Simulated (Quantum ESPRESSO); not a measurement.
# H on fcc sites of Al(111), stepped through the coverage, part 6 of 8

Wanted: a table for H on fcc sites of Al(111) against the coverage, and what can be fitted to it.

Quantum ESPRESSO 7.5; plane-wave DFT, PBE, GBRV ultrasoft pseudopotentials.

So far. Step 6 (Self-consistent run, 0 ML): Inside the slab this potential holds the local part of the pseudopotentials, which can be repulsive at the nuclei; only its value in the vacuum has a meaning of its own. Step 7 (Relaxing the ions, 0.1111 ML): The relaxation lowers the energy by 4 meV an atom. On the free atoms the largest force ends at 0.036 eV/Å.

## Step 8: Ground state, 0.1111 ML

m1.esm.in reads:

```
&control
  prefix = 'm1.esm'
  outdir = './out'
  pseudo_dir = './pseudo'
  calculation = 'scf'
  tprnfor = .true.
/
&system
  ibrav = 0
  nat = 28
  ntyp = 2
  ecutwfc = 40
  ecutrho = 200
  occupations = 'smearing'
  smearing = 'mv'
  degauss = 0.02
  assume_isolated = 'esm'
  esm_bc = 'bc1'
/
&electrons
  conv_thr = 1e-07
  mixing_beta = 0.25
  electron_maxstep = 160
  mixing_mode = 'local-TF'
  mixing_ndim = 12
/
ATOMIC_SPECIES
  Al  26.9815  al_pbe_v1.uspp.F.UPF
  H   1.0080  h_pbe_v1.4.uspp.F.UPF
CELL_PARAMETERS angstrom
  8.56917874105558 0.00000000000000 0.00000000000000
  4.28458937052779 7.42112647932368 0.00000000000000
  0.00000000000000 0.00000000000000 19.40094319089105
ATOMIC_POSITIONS crystal
  Al  0.000000000000 0.000000000000 -0.140527082100
  Al  -0.000000000000 0.333333333300 -0.140527082100
  Al  -0.000000000000 0.666666666700 -0.140527082100
  Al  0.333333333300 0.000000000000 -0.140527082100
  Al  0.333333333300 0.333333333300 -0.140527082100
  Al  0.333333333300 0.666666666700 -0.140527082100
  Al  0.666666666700 0.000000000000 -0.140527082100
  Al  0.666666666700 0.333333333300 -0.140527082100
  Al  0.666666666700 0.666666666700 -0.140527082100
  Al  0.111111111100 0.111111111100 -0.020314625100
  Al  0.111111111100 0.444444444500 -0.020314625100
  Al  0.111111111100 0.777777777800 -0.020314625100
  Al  0.444444444500 0.111111111100 -0.020314625100
  Al  0.444444444500 0.444444444500 -0.020314625100
  Al  0.444444444500 0.777777777800 -0.020314625100
  Al  0.777777777800 0.111111111100 -0.020314625100
  Al  0.777777777800 0.444444444500 -0.020314625100
  Al  0.777777777800 0.777777777800 -0.020314625100
  Al  0.882657153800 0.882657153800 0.099930122000
  Al  0.882657153800 0.234685692300 0.099930122000
  Al  0.888149623400 0.555925188400 0.100941708500
  Al  0.234685692300 0.882657153800 0.099930122000
  Al  0.222101234300 0.222101234300 0.100860908200
  Al  0.222101234300 0.555797531400 0.100860908200
  Al  0.555925188400 0.888149623400 0.100941708500
  Al  0.555797531400 0.222101234300 0.100860908200
  Al  0.555925188400 0.555925188400 0.100941708500
  H   0.000000000000 0.000000000000 0.140527082100
K_POINTS automatic
  3 3 1 0 0 0
```

The run is started by

```bash
OMP_NUM_THREADS=1 mpirun -n 4 pw.x -nk 1 -in m1.esm.in > m1.esm.out
```

Log:

```text
[banner, memory and clock lines left out]
Program PWSCF v.7.5 starts
[...]
Message from routine setup:
[...]
number of electrons       =        82.00
     number of Kohn-Sham states=           49
     kinetic-energy cutoff     =      40.0000  Ry
     charge density cutoff     =     200.0000  Ry
[...]
number of k points=     3  Marzari-Vanderbilt smearing, width (Ry)=  0.0200
[...]
Dense  grid:   397575 G-vectors     FFT dimensions: (  75,  75, 180)
[...]
negative rho (up, down):  9.373E-04 0.000E+00
     Starting wfcs are  109 randomized atomic wfcs
[...]
negative rho (up, down):  3.968E-05 0.000E+00
[...]
estimated scf accuracy    <       1.29371112 Ry
[...]
negative rho (up, down):  3.973E-02 0.000E+00
[...]
estimated scf accuracy    <       1.08449021 Ry
[...]
estimated scf accuracy    <       0.17703395 Ry
[...]
estimated scf accuracy    <       0.11791100 Ry
[...]
estimated scf accuracy    <       0.07148860 Ry
[...]
negative rho (up, down):  5.851E-04 0.000E+00
[...]
estimated scf accuracy    <       0.06047457 Ry
[...]
negative rho (up, down):  4.175E-03 0.000E+00
[...]
estimated scf accuracy    <       0.06383178 Ry
[...]
negative rho (up, down):  6.500E-03 0.000E+00
[...]
estimated scf accuracy    <       0.06457824 Ry
[...]
negative rho (up, down):  8.267E-04 0.000E+00
[...]
estimated scf accuracy    <       0.09978197 Ry
[...]
negative rho (up, down):  1.014E-03 0.000E+00
[...]
estimated scf accuracy    <       0.05608519 Ry
[...]
negative rho (up, down):  9.770E-03 0.000E+00
[...]
estimated scf accuracy    <       0.05979732 Ry
[...]
negative rho (up, down):  3.847E-03 0.000E+00
[...]
estimated scf accuracy    <       0.08348071 Ry
[...]
negative rho (up, down):  1.344E-03 0.000E+00
[...]
estimated scf accuracy    <       0.00009549 Ry
[...]
negative rho (up, down):  1.295E-03 0.000E+00
[...]
estimated scf accuracy    <       0.00004972 Ry
[...]
negative rho (up, down):  1.237E-03 0.000E+00
[...]
estimated scf accuracy    <       0.00002463 Ry
[...]
negative rho (up, down):  1.261E-03 0.000E+00
[...]
estimated scf accuracy    <       0.00000306 Ry
[...]
negative rho (up, down):  1.217E-03 0.000E+00
[...]
estimated scf accuracy    <       0.00000190 Ry
[...]
negative rho (up, down):  1.202E-03 0.000E+00
[...]
estimated scf accuracy    <       0.00000030 Ry
[...]
negative rho (up, down):  1.205E-03 0.000E+00
[...]
estimated scf accuracy    <       0.00000094 Ry
[...]
negative rho (up, down):  1.218E-03 0.000E+00
[...]
estimated scf accuracy    <       0.00000039 Ry
[...]
negative rho (up, down):  1.250E-03 0.000E+00
[...]
estimated scf accuracy    <       0.00000029 Ry
[...]
negative rho (up, down):  1.223E-03 0.000E+00
[...]
the Fermi energy is    -3.8256 ev
!    total energy              =    -181.75870288 Ry
     estimated scf accuracy    <       0.00000006 Ry
     smearing contrib. (-TS)   =      -0.01815831 Ry
     internal energy E=F+TS    =    -181.74054457 Ry
[...]
one-electron contribution =    1717.10100786 Ry
     hartree contribution      =    -853.03663671 Ry
     xc contribution           =    -115.27951940 Ry
     ewald contribution        =    -930.52539632 Ry
     convergence has been achieved in  70 iterations
     negative rho (up, down):  1.223E-03 0.000E+00
[...]
Total force =     0.015618     Total SCF correction =     0.000319
[...]
```

Run time: 6.8 min. Hardware: 4 MPI ranks of Arm Neoverse V1, shared host; peak memory 1.2 GiB.

This step gave:

- free energy: -2472.9531 eV
- Fermi energy: -3.826 eV
- vacuum line at the lower end of the cell, over the Fermi level: 3.851 eV
- vacuum line at the upper end of the cell, over the Fermi level: 3.800 eV

Inside the slab this potential holds the local part of the pseudopotentials, which can be repulsive at the nuclei; only its value in the vacuum has a meaning of its own.

## Step 9: Relaxing the ions, 0.75 ML

System of this step: Al(111), 3 layers, 4 sites a cell, 3 H on fcc sites. The cell holds 15 atoms: 12 Al and 3 H. Its edges and angles: a = 5.713 Å, b = 5.713 Å, c = 19.401 Å, α = 90.0°, β = 90.0°, γ = 60.0°. It derives from Al. Vacuum lies along c.

m7.relax.in reads:

```
&control
  prefix = 'm7.relax'
  outdir = './out'
  pseudo_dir = './pseudo'
  nstep = 70
  forc_conv_thr = 0.0015
  calculation = 'relax'
/
&system
  ibrav = 0
  nat = 15
  ntyp = 2
  ecutwfc = 40
  ecutrho = 200
  occupations = 'smearing'
  smearing = 'mv'
  degauss = 0.02
/
&electrons
  conv_thr = 1e-07
  mixing_beta = 0.3
  electron_maxstep = 120
  mixing_mode = 'local-TF'
/
&ions
/
ATOMIC_SPECIES
  Al  26.9815  al_pbe_v1.uspp.F.UPF
  H   1.0080  h_pbe_v1.4.uspp.F.UPF
CELL_PARAMETERS angstrom
  5.71278582737038 0.00000000000000 0.00000000000000
  2.85639291368519 4.94741765288245 0.00000000000000
  0.00000000000000 0.00000000000000 19.40094319089105
ATOMIC_POSITIONS crystal
  Al  0.000000000000 0.500000000000 0.359876193033 0 0 0
  Al  0.500000000000 0.000000000000 0.359876193033 0 0 0
  Al  0.500000000000 0.500000000000 0.359876193033 0 0 0
  Al  0.000000000000 0.000000000000 0.359876193033 0 0 0
  Al  0.166666666700 0.666666666700 0.480088649967 0 0 0
  Al  0.666666666700 0.166666666700 0.480088649967 0 0 0
  Al  0.666666666700 0.666666666700 0.480088649967 0 0 0
  Al  0.166666666700 0.166666666700 0.480088649967 0 0 0
  Al  0.833333333300 0.333333333300 0.600301106901
  Al  0.333333333300 0.833333333300 0.600301106901
  Al  0.333333333300 0.333333333300 0.600301106901
  Al  0.833333333300 0.833333333300 0.600301106901
  H   0.000000000000 0.500000000000 0.640123806967
  H   0.500000000000 0.000000000000 0.640123806967
  H   0.500000000000 0.500000000000 0.640123806967
K_POINTS automatic
  5 5 1 0 0 0
```

The run is started by

```bash
OMP_NUM_THREADS=1 mpirun -n 4 pw.x -nk 2 -in m7.relax.in > m7.relax.out
```

Log:

```text
[banner, memory and clock lines left out]
Program PWSCF v.7.5 starts
[...]
Message from routine setup:
[...]
number of electrons       =        39.00
     number of Kohn-Sham states=           24
     kinetic-energy cutoff     =      40.0000  Ry
     charge density cutoff     =     200.0000  Ry
[...]
number of k points=     5  Marzari-Vanderbilt smearing, width (Ry)=  0.0200
[...]
Dense  grid:   176799 G-vectors     FFT dimensions: (  50,  50, 180)
[...]
negative rho (up, down):  4.228E-04 0.000E+00
     Starting wfcs are   51 randomized atomic wfcs
[...]
negative rho (up, down):  7.209E-06 0.000E+00
[...]
estimated scf accuracy    <       0.65795428 Ry
[...]
negative rho (up, down):  1.810E-03 0.000E+00
[...]
estimated scf accuracy    <       0.53816805 Ry
[...]
estimated scf accuracy    <       0.07739518 Ry
[...]
estimated scf accuracy    <       0.07299369 Ry
[...]
negative rho (up, down):  5.933E-05 0.000E+00
[...]
estimated scf accuracy    <       0.02934540 Ry
[...]
estimated scf accuracy    <       0.01190982 Ry
[...]
negative rho (up, down):  3.530E-03 0.000E+00
[...]
estimated scf accuracy    <       0.01264290 Ry
[...]
negative rho (up, down):  8.642E-04 0.000E+00
[...]
estimated scf accuracy    <       0.00705088 Ry
[...]
negative rho (up, down):  1.907E-02 0.000E+00
[...]
estimated scf accuracy    <       0.00329254 Ry
[...]
negative rho (up, down):  1.593E-02 0.000E+00
[...]
estimated scf accuracy    <       0.00025820 Ry
[...]
negative rho (up, down):  1.091E-03 0.000E+00
[...]
estimated scf accuracy    <       0.00032005 Ry
[...]
negative rho (up, down):  7.845E-04 0.000E+00
[...]
estimated scf accuracy    <       0.00004095 Ry
[...]
negative rho (up, down):  6.931E-04 0.000E+00
[...]
estimated scf accuracy    <       0.00002003 Ry
[...]
negative rho (up, down):  4.880E-04 0.000E+00
[...]
estimated scf accuracy    <       0.00000964 Ry
[...]
negative rho (up, down):  5.345E-04 0.000E+00
[...]
estimated scf accuracy    <       0.00000678 Ry
[...]
negative rho (up, down):  5.321E-04 0.000E+00
[...]
estimated scf accuracy    <       0.00000196 Ry
[...]
negative rho (up, down):  4.837E-04 0.000E+00
[...]
estimated scf accuracy    <       0.00000017 Ry
[...]
negative rho (up, down):  4.910E-04 0.000E+00
[...]
estimated scf accuracy    <       0.00000076 Ry
[...]
negative rho (up, down):  5.044E-04 0.000E+00
[...]
estimated scf accuracy    <       0.00000039 Ry
[...]
negative rho (up, down):  4.768E-04 0.000E+00
[...]
the Fermi energy is     0.7574 ev
!    total energy              =     -83.69158266 Ry
     estimated scf accuracy    <       0.00000005 Ry
     smearing contrib. (-TS)   =      -0.00072897 Ry
     internal energy E=F+TS    =     -83.69085369 Ry
[...]
one-electron contribution =    -419.34638473 Ry
     hartree contribution      =     218.54507399 Ry
     xc contribution           =     -53.25452060 Ry
     ewald contribution        =     170.36497764 Ry
     convergence has been achieved in  20 iterations
     negative rho (up, down):  4.768E-04 0.000E+00
[...]
Total force =     0.083495     Total SCF correction =     0.000109
[...]
negative rho (up, down):  4.788E-04 0.000E+00
[...]
negative rho (up, down):  4.800E-04 0.000E+00
[...]
estimated scf accuracy    <       0.00041281 Ry
[...]
negative rho (up, down):  4.895E-04 0.000E+00
[...]
estimated scf accuracy    <       0.00025607 Ry
[...]
negative rho (up, down):  4.885E-04 0.000E+00
[...]
estimated scf accuracy    <       0.00001306 Ry
[...]
negative rho (up, down):  4.943E-04 0.000E+00
[...]
estimated scf accuracy    <       0.00000650 Ry
[...]
negative rho (up, down):  5.016E-04 0.000E+00
[...]
estimated scf accuracy    <       0.00000212 Ry
[...]
negative rho (up, down):  4.962E-04 0.000E+00
[...]
estimated scf accuracy    <       0.00000171 Ry
[...]
negative rho (up, down):  4.857E-04 0.000E+00
[...]
estimated scf accuracy    <       0.00000071 Ry
[...]
negative rho (up, down):  4.839E-04 0.000E+00
[...]
estimated scf accuracy    <       0.00000060 Ry
[...]
negative rho (up, down):  4.818E-04 0.000E+00
[...]
estimated scf accuracy    <       0.00000028 Ry
[...]
negative rho (up, down):  4.752E-04 0.000E+00
[...]
the Fermi energy is     0.7510 ev
!    total energy              =     -83.69787376 Ry
     estimated scf accuracy    <          4.7E-09 Ry
     smearing contrib. (-TS)   =      -0.00054599 Ry
     internal energy E=F+TS    =     -83.69732777 Ry
[...]
one-electron contribution =    -419.87867283 Ry
     hartree contribution      =     218.81182116 Ry
     xc contribution           =     -53.24986888 Ry
     ewald contribution        =     170.61939279 Ry
     convergence has been achieved in  10 iterations
     negative rho (up, down):  4.752E-04 0.000E+00
[...]
Total force =     0.067257     Total SCF correction =     0.000064
[...]
WARNING: bfgs curvature condition failed, Theta= 0.994
[...]
negative rho (up, down):  4.752E-04 0.000E+00
[...]
negative rho (up, down):  4.795E-04 0.000E+00
[...]
estimated scf accuracy    <       0.00049998 Ry
[...]
negative rho (up, down):  5.018E-04 0.000E+00
[...]
estimated scf accuracy    <       0.00030415 Ry
[...]
negative rho (up, down):  5.000E-04 0.000E+00
[...]
estimated scf accuracy    <       0.00001303 Ry
[...]
negative rho (up, down):  5.038E-04 0.000E+00
[...]
estimated scf accuracy    <       0.00000965 Ry
[...]
negative rho (up, down):  5.158E-04 0.000E+00
[...]
estimated scf accuracy    <       0.00000525 Ry
[...]
negative rho (up, down):  5.075E-04 0.000E+00
[...]
estimated scf accuracy    <       0.00000624 Ry
[...]
negative rho (up, down):  4.923E-04 0.000E+00
[...]
estimated scf accuracy    <       0.00000305 Ry
[...]
negative rho (up, down):  4.864E-04 0.000E+00
[...]
estimated scf accuracy    <       0.00000115 Ry
[...]
negative rho (up, down):  4.821E-04 0.000E+00
[...]
estimated scf accuracy    <       0.00000132 Ry
[...]
negative rho (up, down):  4.816E-04 0.000E+00
[...]
estimated scf accuracy    <       0.00000021 Ry
[...]
negative rho (up, down):  4.713E-04 0.000E+00
[...]
the Fermi energy is     0.7422 ev
!    total energy              =     -83.70334174 Ry
[...]
estimated scf accuracy    <       0.00000958 Ry
[...]
negative rho (up, down):  4.872E-04 0.000E+00
[...]
estimated scf accuracy    <       0.00000034 Ry
[...]
negative rho (up, down):  4.848E-04 0.000E+00
[...]
estimated scf accuracy    <       0.00000026 Ry
[...]
negative rho (up, down):  4.819E-04 0.000E+00
[...]
estimated scf accuracy    <       0.00000010 Ry
[...]
negative rho (up, down):  4.785E-04 0.000E+00
[...]
estimated scf accuracy    <       0.00000005 Ry
[...]
negative rho (up, down):  4.694E-04 0.000E+00
[...]
estimated scf accuracy    <       0.00000001 Ry
[...]
negative rho (up, down):  4.690E-04 0.000E+00
[...]
estimated scf accuracy    <       0.00000001 Ry
[...]
negative rho (up, down):  4.643E-04 0.000E+00
[...]
estimated scf accuracy    <       0.00000001 Ry
[...]
negative rho (up, down):  4.635E-04 0.000E+00
[...]
estimated scf accuracy    <          2.5E-09 Ry
[...]
negative rho (up, down):  4.617E-04 0.000E+00
[...]
the Fermi energy is     0.6935 ev
!    total energy              =     -83.71020247 Ry
     estimated scf accuracy    <          8.2E-10 Ry
     smearing contrib. (-TS)   =      -0.00000748 Ry
     internal energy E=F+TS    =     -83.71019498 Ry
[...]
one-electron contribution =    -422.37442299 Ry
     hartree contribution      =     220.03412789 Ry
     xc contribution           =     -53.23550669 Ry
     ewald contribution        =     171.86560681 Ry
     convergence has been achieved in  11 iterations
     negative rho (up, down):  4.617E-04 0.000E+00
[...]
Total force =     0.006017     Total SCF correction =     0.000028
[...]
negative rho (up, down):  4.605E-04 0.000E+00
[...]
negative rho (up, down):  4.705E-04 0.000E+00
[...]
estimated scf accuracy    <       0.00003568 Ry
[...]
negative rho (up, down):  5.060E-04 0.000E+00
[...]
estimated scf accuracy    <       0.00002216 Ry
[...]
negative rho (up, down):  5.001E-04 0.000E+00
[...]
estimated scf accuracy    <       0.00000093 Ry
[...]
negative rho (up, down):  4.941E-04 0.000E+00
[...]
estimated scf accuracy    <       0.00000054 Ry
[...]
negative rho (up, down):  4.937E-04 0.000E+00
[...]
estimated scf accuracy    <       0.00000018 Ry
[...]
negative rho (up, down):  4.849E-04 0.000E+00
[...]
estimated scf accuracy    <       0.00000005 Ry
[...]
negative rho (up, down):  4.738E-04 0.000E+00
[...]
estimated scf accuracy    <       0.00000002 Ry
[...]
negative rho (up, down):  4.668E-04 0.000E+00
[...]
estimated scf accuracy    <          3.0E-09 Ry
[...]
negative rho (up, down):  4.614E-04 0.000E+00
[...]
the Fermi energy is     0.6855 ev
!    total energy              =     -83.71033823 Ry
     estimated scf accuracy    <          1.1E-09 Ry
     smearing contrib. (-TS)   =       0.00012877 Ry
     internal energy E=F+TS    =     -83.71046700 Ry
[...]
one-electron contribution =    -422.32828281 Ry
     hartree contribution      =     220.00495003 Ry
     xc contribution           =     -53.23314239 Ry
     ewald contribution        =     171.84600817 Ry
     convergence has been achieved in   9 iterations
     negative rho (up, down):  4.614E-04 0.000E+00
[...]
Total force =     0.004088     Total SCF correction =     0.000013
[...]
negative rho (up, down):  4.601E-04 0.000E+00
[...]
negative rho (up, down):  4.688E-04 0.000E+00
[...]
estimated scf accuracy    <       0.00003314 Ry
[...]
negative rho (up, down):  5.005E-04 0.000E+00
[...]
estimated scf accuracy    <       0.00002057 Ry
[...]
negative rho (up, down):  4.961E-04 0.000E+00
[...]
estimated scf accuracy    <       0.00000075 Ry
[...]
negative rho (up, down):  4.936E-04 0.000E+00
[...]
estimated scf accuracy    <       0.00000040 Ry
[...]
negative rho (up, down):  4.910E-04 0.000E+00
[...]
estimated scf accuracy    <       0.00000008 Ry
[...]
negative rho (up, down):  4.817E-04 0.000E+00
[...]
estimated scf accuracy    <       0.00000004 Ry
[...]
negative rho (up, down):  4.690E-04 0.000E+00
[...]
estimated scf accuracy    <       0.00000002 Ry
[...]
negative rho (up, down):  4.684E-04 0.000E+00
[...]
estimated scf accuracy    <          2.1E-09 Ry
[...]
negative rho (up, down):  4.623E-04 0.000E+00
[...]
estimated scf accuracy    <          1.7E-09 Ry
[...]
negative rho (up, down):  4.610E-04 0.000E+00
[...]
the Fermi energy is     0.6778 ev
!    total energy              =     -83.71039512 Ry
     estimated scf accuracy    <          2.7E-10 Ry
     smearing contrib. (-TS)   =       0.00026446 Ry
     internal energy E=F+TS    =     -83.71065958 Ry
[...]
one-electron contribution =    -422.21296148 Ry
     hartree contribution      =     219.94194490 Ry
     xc contribution           =     -53.23043743 Ry
     ewald contribution        =     171.79079443 Ry
     convergence has been achieved in  10 iterations
     negative rho (up, down):  4.610E-04 0.000E+00
[...]
Total force =     0.004446     Total SCF correction =     0.000008
[...]
negative rho (up, down):  4.608E-04 0.000E+00
[...]
negative rho (up, down):  4.638E-04 0.000E+00
[...]
estimated scf accuracy    <       0.00000629 Ry
[...]
negative rho (up, down):  4.746E-04 0.000E+00
[...]
estimated scf accuracy    <       0.00000385 Ry
[...]
negative rho (up, down):  4.740E-04 0.000E+00
[...]
estimated scf accuracy    <       0.00000011 Ry
[...]
negative rho (up, down):  4.737E-04 0.000E+00
[...]
estimated scf accuracy    <       0.00000005 Ry
[...]
negative rho (up, down):  4.730E-04 0.000E+00
[...]
estimated scf accuracy    <          7.9E-09 Ry
[...]
negative rho (up, down):  4.720E-04 0.000E+00
[...]
estimated scf accuracy    <          5.5E-09 Ry
[...]
negative rho (up, down):  4.643E-04 0.000E+00
[...]
estimated scf accuracy    <          4.0E-09 Ry
[...]
negative rho (up, down):  4.642E-04 0.000E+00
[...]
estimated scf accuracy    <          1.7E-09 Ry
[...]
negative rho (up, down):  4.614E-04 0.000E+00
[...]
the Fermi energy is     0.6752 ev
!    total energy              =     -83.71041979 Ry
     estimated scf accuracy    <          7.9E-10 Ry
     smearing contrib. (-TS)   =       0.00032056 Ry
     internal energy E=F+TS    =     -83.71074035 Ry
[...]
one-electron contribution =    -422.09440944 Ry
     hartree contribution      =     219.88091325 Ry
     xc contribution           =     -53.22887409 Ry
     ewald contribution        =     171.73162994 Ry
     convergence has been achieved in   9 iterations
     negative rho (up, down):  4.614E-04 0.000E+00
[...]
Total force =     0.004602     Total SCF correction =     0.000021
[...]
negative rho (up, down):  4.613E-04 0.000E+00
[...]
negative rho (up, down):  4.643E-04 0.000E+00
[...]
estimated scf accuracy    <       0.00000854 Ry
[...]
negative rho (up, down):  4.751E-04 0.000E+00
[...]
estimated scf accuracy    <       0.00000524 Ry
[...]
negative rho (up, down):  4.744E-04 0.000E+00
[...]
estimated scf accuracy    <       0.00000014 Ry
[...]
negative rho (up, down):  4.733E-04 0.000E+00
[...]
estimated scf accuracy    <       0.00000007 Ry
[...]
negative rho (up, down):  4.726E-04 0.000E+00
[...]
estimated scf accuracy    <       0.00000001 Ry
[...]
negative rho (up, down):  4.710E-04 0.000E+00
[...]
estimated scf accuracy    <          9.6E-09 Ry
[...]
negative rho (up, down):  4.653E-04 0.000E+00
[...]
estimated scf accuracy    <          2.9E-09 Ry
[...]
negative rho (up, down):  4.649E-04 0.000E+00
[...]
estimated scf accuracy    <          2.3E-09 Ry
[...]
negative rho (up, down):  4.628E-04 0.000E+00
[...]
estimated scf accuracy    <          1.1E-09 Ry
[...]
negative rho (up, down):  4.620E-04 0.000E+00
[...]
```

The job ended after 5.3 min (4 MPI ranks; peak memory 0.62 GiB).

(Part 6 of 8 ends here.)

[Logs are printed without paths, hosts, clocks, repeated set-up lines and the standing remarks that a program may print on its own settings, such as how far it seeks lower states.]

[Hosts, paths, dates, database ids (printed as entryN), source tags and the programs' standing remarks are cut or masked in the printed files.]

[Maps of the electrostatic potential energy from the unnamed code leave out the sawtooth potential of an applied field or a dipole correction, so their vacuum need not be flat; planar profiles and work functions include it.]
